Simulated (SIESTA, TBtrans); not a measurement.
# biphenyldithiolate between adatoms on two Al(111) faces, 3 x 3 cell: electron transport, first of a series, part 2 of 3

Aim: the trend of the conductance over a series that starts from biphenyldithiolate between adatoms on two Al(111) faces, 3 x 3 cell. The current runs along the third cell vector; the first and last atoms are layers of the leads.

SIESTA 5.4.2 and TBtrans 5.4.2; PBE, numerical atomic orbitals (DZP), PseudoDojo norm-conserving files converted to PSML; Green functions with half-infinite leads (the session's first sound run).

So far. Step 2 (The electrode): SIESTA lists orbital radii in bohr. The longest on the lead's atoms, 7.97 bohr, is 4.22 Å, so two such orbitals overlap up to 8.43 Å; the nearest atoms of layers two apart are 9.47 Å apart. The projectors of the pseudopotentials let the Hamiltonian reach a little farther than the overlap. Step 3 (The junction at zero bias, case twist 0°): This run is periodic; the leads' self-energies come in only at the next step.

### 4. Transmission at zero bias, case twist 0°

This step: PBE, numerical atomic orbitals (DZP), PseudoDojo norm-conserving files converted to PSML; Hamiltonian of the periodic cell between leads' self-energies (TBtrans 5.4.2).

T(E) comes from the Green function of the saved Hamiltonian with both leads attached, energy by energy.

File TBT.fdf:

```
TS.Voltage 0 eV
TBT.HS DEV.TSHS
%block TBT.k
  4 0 0 0.0
  0 4 0 0.0
  0 0 1 0.0
%endblock TBT.k
%block TBT.Contour.line
  from -1.02 eV to 1.02 eV
  delta 0.04 eV
  method mid-rule
%endblock TBT.Contour.line
TBT.T.Bulk true
TBT.DOS.Gf true
TBT.T.Eig 3
TBT.Elecs.Eta 0.0001 eV
%include DEV.fdf
```

On the command line:

```bash
$ OMP_NUM_THREADS=1 mpirun -n 4 tbtrans TBT.fdf > s0.tbt0.out
```

Log:

```text
[set-up: chosen lines alone; mixer, timer, moment and ruler lines and repeats of a warning are left out throughout]
                           *  WELCOME TO TBtrans  *
reinit: Reading from file TBT.fdf
reinit: System Label: DEV
tbt: Number of transport k-points = 10
tbt: Electronic temperature (reference)             =  300.0000 K
tbt: No applied bias
tbt:           >> Electrodes <<
tbt: >> Left
tbt:   Chemical shift                               =    0.000000 eV
tbt:   Electronic temperature                       =  300.000000 K
tbt:   Electrode self-energy imaginary Eta          =  0.1000E-03 eV
tbt: >> Right
tbt:   Chemical shift                               =    0.000000 eV
tbt:   Electronic temperature                       =  300.000000 K
tbt:   Electrode self-energy imaginary Eta          =  0.1000E-03 eV
ts:              >> TBtrans contour <<
 Left principal cell is extending out with 3456 elements:
    Atom 19 connects with atom 2
    Orbital 245 connects with orbital 24
    Hamiltonian value: |H(245,17574)|@R=2 =  0.108E-06 eV
    Overlap          :  S(245,17574)|@R=2 =   0.00
 Right principal cell is extending out with 3456 elements:
    Atom 2 connects with atom 19
    Orbital 24 connects with orbital 245
    Hamiltonian value: |H(24,26570)|@R=-2 =  0.108E-06 eV
    Overlap          :  S(24,26570)|@R=-2 =   0.00
Region (42): [A]-device
  [ 28 -- 69 ]
  [ 1 -- 27 ]
  [ 28 -- 36 ]
  [ 70 -- 96 ]
  [ 50 -- 69 ]
Region (4): [TRI] device region
tbt: [memory] sum of electrode and sparse: 74.977 MB
tbt: Estimated file size of DEV.TBT.nc: 2.329 MB
[...]
Currents (ensure entire Fermi function window):
Left -> Right, V [V] / I [A]:  0.00000     V /  0.00000     A
Left -> Right, V [V] / P [W]:  0.00000     V /  0.00000     W
```

Wall time 11 min (4 MPI ranks of Arm Neoverse V1, shared host); peak memory 0.61 GiB.

This step gave:

* transmission at the Fermi level: 0.01097
* open channels of the lead: 12.06
* conductance: 0.01595 G₀

One spin. Table of transmission by energy, zero at the Fermi level:

```csv
energy (eV),transmission
-1.000,0.170
-0.920,0.116
-0.880,0.0987
-0.800,0.0752
-0.720,0.0600
-0.640,0.0487
-0.600,0.0421
-0.520,0.0316
-0.440,0.0325
-0.400,0.0624
-0.360,0.0216
-0.320,0.0170
-0.240,0.0144
-0.160,0.0133
-0.120,0.0133
-0.040,0.0180
0.000,0.0110
0.040,0.0266
0.120,0.00979
0.160,0.00970
0.240,0.0101
0.320,0.0110
0.360,0.0118
0.440,0.0108
0.480,0.0145
0.520,0.0110
0.600,0.0104
0.640,0.0106
0.720,0.0112
0.800,0.0125
0.880,0.0135
0.920,0.0140
1.000,0.0155
```

At the mean Fermi level; k in fractions of b1, b2. Transmission by k:

```csv
k1,k2,weight,t
-0.25,-9.81e-18,0.125,0.009829
0,0,0.0625,0.01746
0.5,1.96e-17,0.0625,0.02055
-0.25,0.25,0.125,0.01443
0,0.25,0.125,0.008523
0.25,0.25,0.125,0.008326
0.5,0.25,0.125,0.01159
-0.25,0.5,0.125,0.01251
0,0.5,0.0625,0.001128
0.5,0.5,0.0625,0.005936
```

One spin. Table of open channels of the lead by energy, zero at the Fermi level:

```csv
energy (eV),open channels of the lead
-1.000,11.3
-0.960,11.3
-0.880,12.1
-0.840,12.1
-0.800,12.1
-0.720,11.3
-0.680,11.3
-0.640,11.3
-0.560,11.7
-0.520,10.9
-0.440,10.9
-0.400,10.9
-0.360,10.9
-0.280,10.9
-0.240,11.7
-0.200,12.4
-0.120,11.7
-0.080,11.7
-0.040,12.1
0.000,12.1
0.040,12.1
0.080,12.1
0.120,11.3
0.200,11.7
0.240,12.4
0.280,12.4
0.360,12.1
0.400,12.1
0.440,12.1
0.520,12.4
0.560,12.4
0.640,12.4
0.680,12.4
0.720,12.4
0.800,13.9
0.840,13.9
0.880,14.7
0.960,14.7
1.000,15.1
```

Table of eigenchannel transmission by energy, zero at the Fermi level:

```csv
energy (eV),channel 1,channel 2
-1.000,0.170,6.2e-5
-0.920,0.116,6.8e-5
-0.880,0.0986,7.1e-5
-0.800,0.0751,7.5e-5
-0.720,0.0600,7.6e-5
-0.640,0.0486,7.4e-5
-0.600,0.0420,7.0e-5
-0.520,0.0315,7.5e-5
-0.440,0.0324,8.8e-5
-0.360,0.0215,6.7e-5
-0.320,0.0169,6.4e-5
-0.240,0.0144,6.7e-5
-0.160,0.0132,7.3e-5
-0.120,0.0132,8.3e-5
-0.040,0.0179,8.7e-5
0.000,0.0109,6.7e-5
0.040,0.0266,7.6e-5
0.120,0.00971,7.2e-5
0.160,0.00962,7.6e-5
0.240,0.0100,8.8e-5
0.320,0.0109,9.8e-5
0.360,0.0117,9.9e-5
0.440,0.0107,8.4e-5
0.520,0.0109,8.5e-5
0.600,0.0103,8.9e-5
0.640,0.0105,9.2e-5
0.720,0.0111,9.6e-5
0.800,0.0124,1.0e-4
0.880,0.0134,1.0e-4
0.920,0.0139,1.1e-4
1.000,0.0153,1.2e-4
```

The conductance is 0.0160 G0. That is a thermal mean; T at the Fermi level itself gives 0.0110 G0, and T(E) is not smooth near it. At the Fermi level one eigenchannel carries it, with T = 0.011 (means over the transverse mesh). By hand: With G0 = 2e²/h = 77.48 µS, G = 0.0160 × 77.48 µS = 1.24 µS, a resistance of 809 kΩ a cell.

### 5. Self-consistent junction, 0 V, case twist 20°

This step: PBE, numerical atomic orbitals (DZP), PseudoDojo norm-conserving files converted to PSML; periodic run of the junction (SIESTA 5.4.2).

Changed here: twist 20°.

File DEV.fdf:

```
SystemLabel DEV
NumberOfAtoms 96
NumberOfSpecies 4
%block ChemicalSpeciesLabel
  1 13 Al
  2 16 S
  3 6 C
  4 1 H
%endblock ChemicalSpeciesLabel
LatticeConstant 1.0 Ang
%block LatticeVectors
  8.570134 0.000000 0.000000
  4.285067 7.421954 0.000000
  0.000000 0.000000 33.083447
%endblock LatticeVectors
AtomicCoordinatesFormat Ang
%block AtomicCoordinatesAndAtomicSpecies
  0.000000 0.000000 1.166248 1
  1.428356 2.473985 1.166248 1
  2.856711 4.947969 1.166248 1
  2.856711 0.000000 1.166248 1
  4.285067 2.473985 1.166248 1
  5.713423 4.947969 1.166248 1
  5.713423 0.000000 1.166248 1
  7.141778 2.473985 1.166248 1
  8.570134 4.947969 1.166248 1
  1.428356 0.824662 3.498743 1
  2.856711 3.298646 3.498743 1
  4.285067 5.772631 3.498743 1
  4.285067 0.824662 3.498743 1
  5.713423 3.298646 3.498743 1
  7.141778 5.772631 3.498743 1
  7.141778 0.824662 3.498743 1
  8.570134 3.298646 3.498743 1
  9.998490 5.772631 3.498743 1
  2.856711 1.649323 5.831238 1
  4.285067 4.123308 5.831238 1
  5.713423 6.597292 5.831238 1
  5.713423 1.649323 5.831238 1
  7.141778 4.123308 5.831238 1
  8.570134 6.597292 5.831238 1
  8.570134 1.649323 5.831238 1
  9.998490 4.123308 5.831238 1
  11.426846 6.597292 5.831238 1
  4.285067 2.473985 7.930483 1
  6.201830 1.950689 8.874946 2
  6.195803 2.055678 10.650111 3
[... 60 atom lines left out ...]
  5.713423 1.649323 31.917199 1
  7.141778 4.123308 31.917199 1
  8.570134 6.597292 31.917199 1
  8.570134 1.649323 31.917199 1
  9.998490 4.123308 31.917199 1
  11.426846 6.597292 31.917199 1
%endblock AtomicCoordinatesAndAtomicSpecies
XC.Functional GGA
XC.Authors PBE
PAO.BasisSize DZP
PAO.EnergyShift 0.01 Ry
PAO.SplitNorm 0.15
Mesh.Cutoff 250 Ry
ElectronicTemperature 300 K
Spin non-polarized
MaxSCFIterations 200
SCF.MustConverge true
SCF.DM.Tolerance 0.0001
SCF.H.Tolerance 0.001 eV
SCF.Mixer.Method Pulay
SCF.Mixer.Weight 0.05
SCF.Mixer.History 10
WriteMullikenPop 1
%block kgrid.MonkhorstPack
  4 0 0 0.0
  0 4 0 0.0
  0 0 2 0.0
%endblock kgrid.MonkhorstPack
%block TS.Elecs
  Left
  Right
%endblock TS.Elecs
%block TS.Elec.Left
  HS ELEC.TSHS
  chemical-potential Left
  semi-inf-direction -A3
  electrode-position 1
  bulk false
  Eta 0.0001 eV
  Out-of-core true
  tbt.Out-of-core false
%endblock TS.Elec.Left
%block TS.Elec.Right
  HS ELEC.TSHS
  chemical-potential Right
  semi-inf-direction +A3
  electrode-position end -1
  bulk false
  Eta 0.0001 eV
  Out-of-core true
  tbt.Out-of-core false
%endblock TS.Elec.Right
%block TS.ChemPots
  Left
  Right
%endblock TS.ChemPots
%block TS.ChemPot.Left
  mu V/2
  contour.eq
    begin
      C-Left
      T-Left
    end
%endblock TS.ChemPot.Left
%block TS.Contour.C-Left
  part circle
  from -40.0 eV + V/2 to -10 kT + V/2
  points 25
  method g-legendre
%endblock TS.Contour.C-Left
%block TS.Contour.T-Left
  part tail
  from prev to inf
  points 10
  method g-fermi
%endblock TS.Contour.T-Left
%block TS.ChemPot.Right
  mu -V/2
  contour.eq
    begin
      C-Right
      T-Right
    end
%endblock TS.ChemPot.Right
%block TS.Contour.C-Right
  part circle
  from -40.0 eV - V/2 to -10 kT - V/2
  points 25
  method g-legendre
%endblock TS.Contour.C-Right
%block TS.Contour.T-Right
  part tail
  from prev to inf
  points 10
  method g-fermi
%endblock TS.Contour.T-Right
TS.Elecs.Neglect.Principal true
TS.Contours.Eq.Pole 2.5 eV
%block TS.Contours.nEq
  neq
%endblock TS.Contours.nEq
%block TS.Contour.nEq.neq
  part line
  from -|V|/2 - 5 kT to |V|/2 + 5 kT
  delta 0.02 eV
  method mid-rule
%endblock TS.Contour.nEq.neq
SaveElectrostaticPotential true
DM.UseSaveDM true
SolutionMethod diagon
TS.HS.Save true
```

Atom lines that are left out differ too.

On the command line:

```bash
$ OMP_NUM_THREADS=1 mpirun -n 4 siesta DEV.fdf > s1.scf0.out
```

Log:

```text
[...]
initatomlists: Number of atoms, orbitals, and projectors:     96  1184  1504
siesta: k-grid: Number of k-points = 23
Attempting to read DM from file... Failed...
InitMesh: MESH = 72 x 72 x 320 = 1658880
[...]
iscf     Eharris(eV)        E_KS(eV)     FreeEng(eV)     dDmax    Ef(eV) dHmax(eV)
[...]
scf:   18    -7341.903393    -7341.903389    -7341.982029  0.000092 -4.410464  0.002373
   scf:   19    -7341.903391    -7341.903390    -7341.982032  0.000057 -4.410456  0.002141
   scf:   20    -7341.903389    -7341.903390    -7341.982037  0.000090 -4.410479  0.001400
   scf:   21    -7341.903386    -7341.903388    -7341.982040  0.000090 -4.410438  0.000766
[...]
SCF Convergence by DM+H criterion
max |DM_out - DM_in|         :     0.0000904859
max |H_out - H_in|      (eV) :     0.0007663150
SCF cycle converged after 21 iterations
siesta:         Total =   -7341.903388
siesta:         Fermi =      -4.410438
dhscf: Vacuum level (max, mean) =   -0.376910   -0.596039 eV
Job completed
```

The job ended after 19 min (4 MPI ranks; peak memory 2.4 GiB).

The largest force on an atom between the electrode layers is 1.1 eV/Å, so this geometry lies well off its minimum at this level.

### 6. Transmission at zero bias, case twist 20°

This step: PBE, numerical atomic orbitals (DZP), PseudoDojo norm-conserving files converted to PSML; Hamiltonian of the periodic cell between leads' self-energies (TBtrans 5.4.2).

TBT.fdf is that of step 4.

On the command line:

```bash
$ OMP_NUM_THREADS=1 mpirun -n 4 tbtrans TBT.fdf > s1.tbt0.out
```

Log:

```text
[set-up: chosen lines alone; mixer, timer, moment and ruler lines and repeats of a warning are left out throughout]
                           *  WELCOME TO TBtrans  *
reinit: Reading from file TBT.fdf
reinit: System Label: DEV
tbt: Number of transport k-points = 10
tbt: Electronic temperature (reference)             =  300.0000 K
tbt: No applied bias
tbt:           >> Electrodes <<
tbt: >> Left
tbt:   Chemical shift                               =    0.000000 eV
tbt:   Electronic temperature                       =  300.000000 K
[...]
Overlap          :  S(245,17574)|@R=2 =   0.00
 Right principal cell is extending out with 3456 elements:
    Atom 2 connects with atom 19
    Orbital 24 connects with orbital 245
    Hamiltonian value: |H(24,26570)|@R=-2 =  0.108E-06 eV
    Overlap          :  S(24,26570)|@R=-2 =   0.00
Region (42): [A]-device
  [ 28 -- 69 ]
  [ 1 -- 27 ]
  [ 28 -- 39 ]
  [ 70 -- 96 ]
  [ 50 -- 69 ]
Region (4): [TRI] device region
tbt: [memory] sum of electrode and sparse: 74.933 MB
tbt: Estimated file size of DEV.TBT.nc: 2.329 MB
[...]
Currents (ensure entire Fermi function window):
Left -> Right, V [V] / I [A]:  0.00000     V /  0.00000     A
Left -> Right, V [V] / P [W]:  0.00000     V /  0.00000     W
```

Elapsed: 11 min, on 4 MPI ranks; peak memory 0.62 GiB.

One spin. Transmission against energy, zero at the Fermi level:

energy (eV), transmission and a bar:
```
   -1.000      0.151 ##############################
   -0.920      0.098 ###################
   -0.800      0.059 ###########
   -0.720      0.045 ########
   -0.600      0.030 #####
   -0.520      0.023 ###
   -0.440      0.025 ####
   -0.400      0.035 ######
   -0.320      0.013 #
   -0.240      0.011 #
   -0.160      0.010 #
   -0.080      0.012 #
   -0.040      0.012 #
    0.000      0.008 
    0.040      0.015 ##
    0.160      0.007 
    0.240      0.007 
    0.320      0.008 
    0.440      0.008 
    0.480      0.011 #
    0.520      0.008 
    0.600      0.008 
    0.720      0.008 
    0.800      0.009 
    0.920      0.010 #
    1.000      0.011 #
```

The conductance is 0.0105 G0, 0.66 times that of the case twist 0°. That is a thermal mean; T at the Fermi level itself gives 0.00771 G0, and T(E) is not smooth near it. At the Fermi level one eigenchannel carries it, with T = 0.0077 (means over the transverse mesh).

### 7. The junction at zero bias, case twist 40°

This step: PBE, numerical atomic orbitals (DZP), PseudoDojo norm-conserving files converted to PSML; periodic run of the junction (SIESTA 5.4.2).

System of this step: biphenyldithiolate between adatoms on two Al(111) faces, 3 x 3 cell. The cell holds 96 atoms: 74 Al, 2 S, 12 C and 8 H. Cell: a = 8.570 Å, b = 8.570 Å, c = 33.138 Å, α = 90.0°, β = 90.0°, γ = 60.0°. Regions: left electrode layer, 27 atoms (27 Al); scattering region, 42 atoms (20 Al, 2 S, 12 C and 8 H); right electrode layer, 27 atoms (27 Al). The structure's axis is c.

Changed here: twist 40°.

Edit DEV.fdf of step 5 so:

```diff
@@ -13,3 +13,3 @@
   4.285067 7.421954 0.000000
-  0.000000 0.000000 33.083447
+  0.000000 0.000000 33.138449
 %endblock LatticeVectors
@@ -45,11 +45,11 @@
   4.285067 2.473985 7.930483 1
-  6.201830 1.950689 8.874946 2
-  6.195803 2.055678 10.650111 3
+  6.064045 1.647069 8.926114 2
+  6.073560 1.847624 10.693020 3
 [... 60 atom lines left out ...]
-  5.713423 1.649323 31.917199 1
-  7.141778 4.123308 31.917199 1
-  8.570134 6.597292 31.917199 1
-  8.570134 1.649323 31.917199 1
-  9.998490 4.123308 31.917199 1
-  11.426846 6.597292 31.917199 1
+  5.713423 1.649323 31.972202 1
+  7.141778 4.123308 31.972202 1
+  8.570134 6.597292 31.972202 1
+  8.570134 1.649323 31.972202 1
+  9.998490 4.123308 31.972202 1
+  11.426846 6.597292 31.972202 1
 %endblock AtomicCoordinatesAndAtomicSpecies
```

Atom lines that are left out differ too.

On the command line:

```bash
$ OMP_NUM_THREADS=1 mpirun -n 4 siesta DEV.fdf > s2.scf0.out
```

Log:

```text
[...]
initatomlists: Number of atoms, orbitals, and projectors:     96  1184  1504
siesta: k-grid: Number of k-points = 23
Attempting to read DM from file... Failed...
InitMesh: MESH = 72 x 72 x 320 = 1658880
[...]
iscf     Eharris(eV)        E_KS(eV)     FreeEng(eV)     dDmax    Ef(eV) dHmax(eV)
[...]
scf:   18    -7341.962850    -7341.962834    -7342.037559  0.000277 -4.415443  0.002200
   scf:   19    -7341.962840    -7341.962837    -7342.037563  0.000069 -4.415448  0.001726
   scf:   20    -7341.962842    -7341.962840    -7342.037567  0.000090 -4.415388  0.001246
   scf:   21    -7341.962835    -7341.962837    -7342.037570  0.000091 -4.415283  0.000774
[...]
SCF Convergence by DM+H criterion
max |DM_out - DM_in|         :     0.0000912985
max |H_out - H_in|      (eV) :     0.0007740658
SCF cycle converged after 21 iterations
siesta:         Total =   -7341.962837
siesta:         Fermi =      -4.415283
dhscf: Vacuum level (max, mean) =   -0.361149   -0.582515 eV
Job completed
```

Wall time 19 min (4 MPI ranks); peak memory 2.4 GiB.

The largest force on an atom between the electrode layers is 1.0 eV/Å, so this geometry lies well off its minimum at this level.

### 8. Transmission at zero bias, case twist 40°

This step: PBE, numerical atomic orbitals (DZP), PseudoDojo norm-conserving files converted to PSML; Hamiltonian of the periodic cell between leads' self-energies (TBtrans 5.4.2).

TBT.fdf is that of step 6.

On the command line:

```bash
$ OMP_NUM_THREADS=1 mpirun -n 4 tbtrans TBT.fdf > s2.tbt0.out
```

Log:

```text
[set-up: chosen lines alone; mixer, timer, moment and ruler lines and repeats of a warning are left out throughout]
                           *  WELCOME TO TBtrans  *
reinit: Reading from file TBT.fdf
reinit: System Label: DEV
tbt: Number of transport k-points = 10
tbt: Electronic temperature (reference)             =  300.0000 K
tbt: No applied bias
tbt:           >> Electrodes <<
tbt: >> Left
tbt:   Chemical shift                               =    0.000000 eV
tbt:   Electronic temperature                       =  300.000000 K
[...]
Overlap          :  S(245,17574)|@R=2 =   0.00
 Right principal cell is extending out with 3456 elements:
    Atom 2 connects with atom 19
    Orbital 24 connects with orbital 245
    Hamiltonian value: |H(24,26570)|@R=-2 =  0.108E-06 eV
    Overlap          :  S(24,26570)|@R=-2 =   0.00
Region (42): [A]-device
  [ 28 -- 69 ]
  [ 1 -- 27 ]
  [ 28 -- 39 ]
  [ 70 -- 96 ]
  [ 50 -- 69 ]
Region (4): [TRI] device region
tbt: [memory] sum of electrode and sparse: 74.884 MB
tbt: Estimated file size of DEV.TBT.nc: 2.329 MB
[...]
Currents (ensure entire Fermi function window):
Left -> Right, V [V] / I [A]:  0.00000     V /  0.00000     A
Left -> Right, V [V] / P [W]:  0.00000     V /  0.00000     W
```

Run time: 11 min. Hardware: 4 MPI ranks; peak memory 0.62 GiB.

One spin. Table of transmission by energy, zero at the Fermi level:

```csv
energy (eV),transmission
-1.000,0.0865
-0.920,0.0555
-0.800,0.0333
-0.720,0.0249
-0.600,0.0161
-0.520,0.0127
-0.440,0.0143
-0.320,0.00726
-0.240,0.00610
-0.160,0.00547
-0.080,0.00727
-0.040,0.00666
0.000,0.00426
0.040,0.00472
0.160,0.00395
0.240,0.00421
0.320,0.00461
0.360,0.00516
0.440,0.00427
0.480,0.00577
0.520,0.00487
0.600,0.00437
0.720,0.00464
0.800,0.00500
0.920,0.00526
1.000,0.00569
```

The conductance is 0.00509 G0, 0.32 times that of the case twist 0°. That is a thermal mean; T at the Fermi level itself gives 0.00426 G0, and T(E) is not smooth near it. At the Fermi level one eigenchannel carries it, with T = 0.0042 (means over the transverse mesh).

### 9. Self-consistent junction, 0 V, case twist 60°

This step: PBE, numerical atomic orbitals (DZP), PseudoDojo norm-conserving files converted to PSML; periodic run of the junction (SIESTA 5.4.2).

System of this step: biphenyldithiolate between adatoms on two Al(111) faces, 3 x 3 cell. The cell holds 96 atoms: 74 Al, 2 S, 12 C and 8 H. Cell: a = 8.570 Å, b = 8.570 Å, c = 33.222 Å, α = 90.0°, β = 90.0°, γ = 60.0°. Regions: left electrode layer, 27 atoms (27 Al); scattering region, 42 atoms (20 Al, 2 S, 12 C and 8 H); right electrode layer, 27 atoms (27 Al). The structure's axis is c.

Changed here: twist 60°.

Edit DEV.fdf of step 7 so:

```diff
@@ -13,3 +13,3 @@
   4.285067 7.421954 0.000000
-  0.000000 0.000000 33.138449
+  0.000000 0.000000 33.221596
 %endblock LatticeVectors
@@ -45,11 +45,11 @@
   4.285067 2.473985 7.930483 1
-  6.064045 1.647069 8.926114 2
-  6.073560 1.847624 10.693020 3
+  5.823742 1.324268 9.003082 2
+  5.861706 1.611176 10.757650 3
 [... 60 atom lines left out ...]
-  5.713423 1.649323 31.972202 1
-  7.141778 4.123308 31.972202 1
-  8.570134 6.597292 31.972202 1
-  8.570134 1.649323 31.972202 1
-  9.998490 4.123308 31.972202 1
-  11.426846 6.597292 31.972202 1
+  5.713423 1.649323 32.055348 1
+  7.141778 4.123308 32.055348 1
+  8.570134 6.597292 32.055348 1
+  8.570134 1.649323 32.055348 1
+  9.998490 4.123308 32.055348 1
+  11.426846 6.597292 32.055348 1
 %endblock AtomicCoordinatesAndAtomicSpecies
```

Atom lines that are left out differ too.

On the command line:

```bash
$ OMP_NUM_THREADS=1 mpirun -n 4 siesta DEV.fdf > s3.scf0.out
```

Log:

```text
[...]
initatomlists: Number of atoms, orbitals, and projectors:     96  1184  1504
siesta: k-grid: Number of k-points = 23
Attempting to read DM from file... Failed...
InitMesh: MESH = 72 x 72 x 320 = 1658880
[...]
iscf     Eharris(eV)        E_KS(eV)     FreeEng(eV)     dDmax    Ef(eV) dHmax(eV)
[...]
scf:   17    -7341.956721    -7341.956726    -7342.026361  0.000026 -4.415139  0.005346
   scf:   18    -7341.956770    -7341.956750    -7342.026397  0.000309 -4.414947  0.002788
   scf:   19    -7341.956758    -7341.956754    -7342.026406  0.000168 -4.414920  0.001281
   scf:   20    -7341.956755    -7341.956755    -7342.026408  0.000050 -4.414919  0.000939
[...]
SCF Convergence by DM+H criterion
max |DM_out - DM_in|         :     0.0000497640
max |H_out - H_in|      (eV) :     0.0009387307
SCF cycle converged after 20 iterations
siesta:         Total =   -7341.956755
siesta:         Fermi =      -4.414919
dhscf: Vacuum level (max, mean) =   -0.362695   -0.585588 eV
Job completed
```

Elapsed: 17 min, on 4 MPI ranks; peak memory 2.4 GiB.

The largest force on an atom between the electrode layers is 1.0 eV/Å, so this geometry lies well off its minimum at this level.

[end of part 2 of 3]

[Logs are printed without paths, hosts, clocks, repeated set-up lines and the standing remarks that a program may print on its own settings, such as how far it seeks lower states.]

[Hosts, paths, dates, database ids (printed as entryN), source tags and the programs' standing remarks are cut or masked in the printed files.]

[The hand estimate by Mott's formula is printed only where it lies within 25 % of the full integral.]
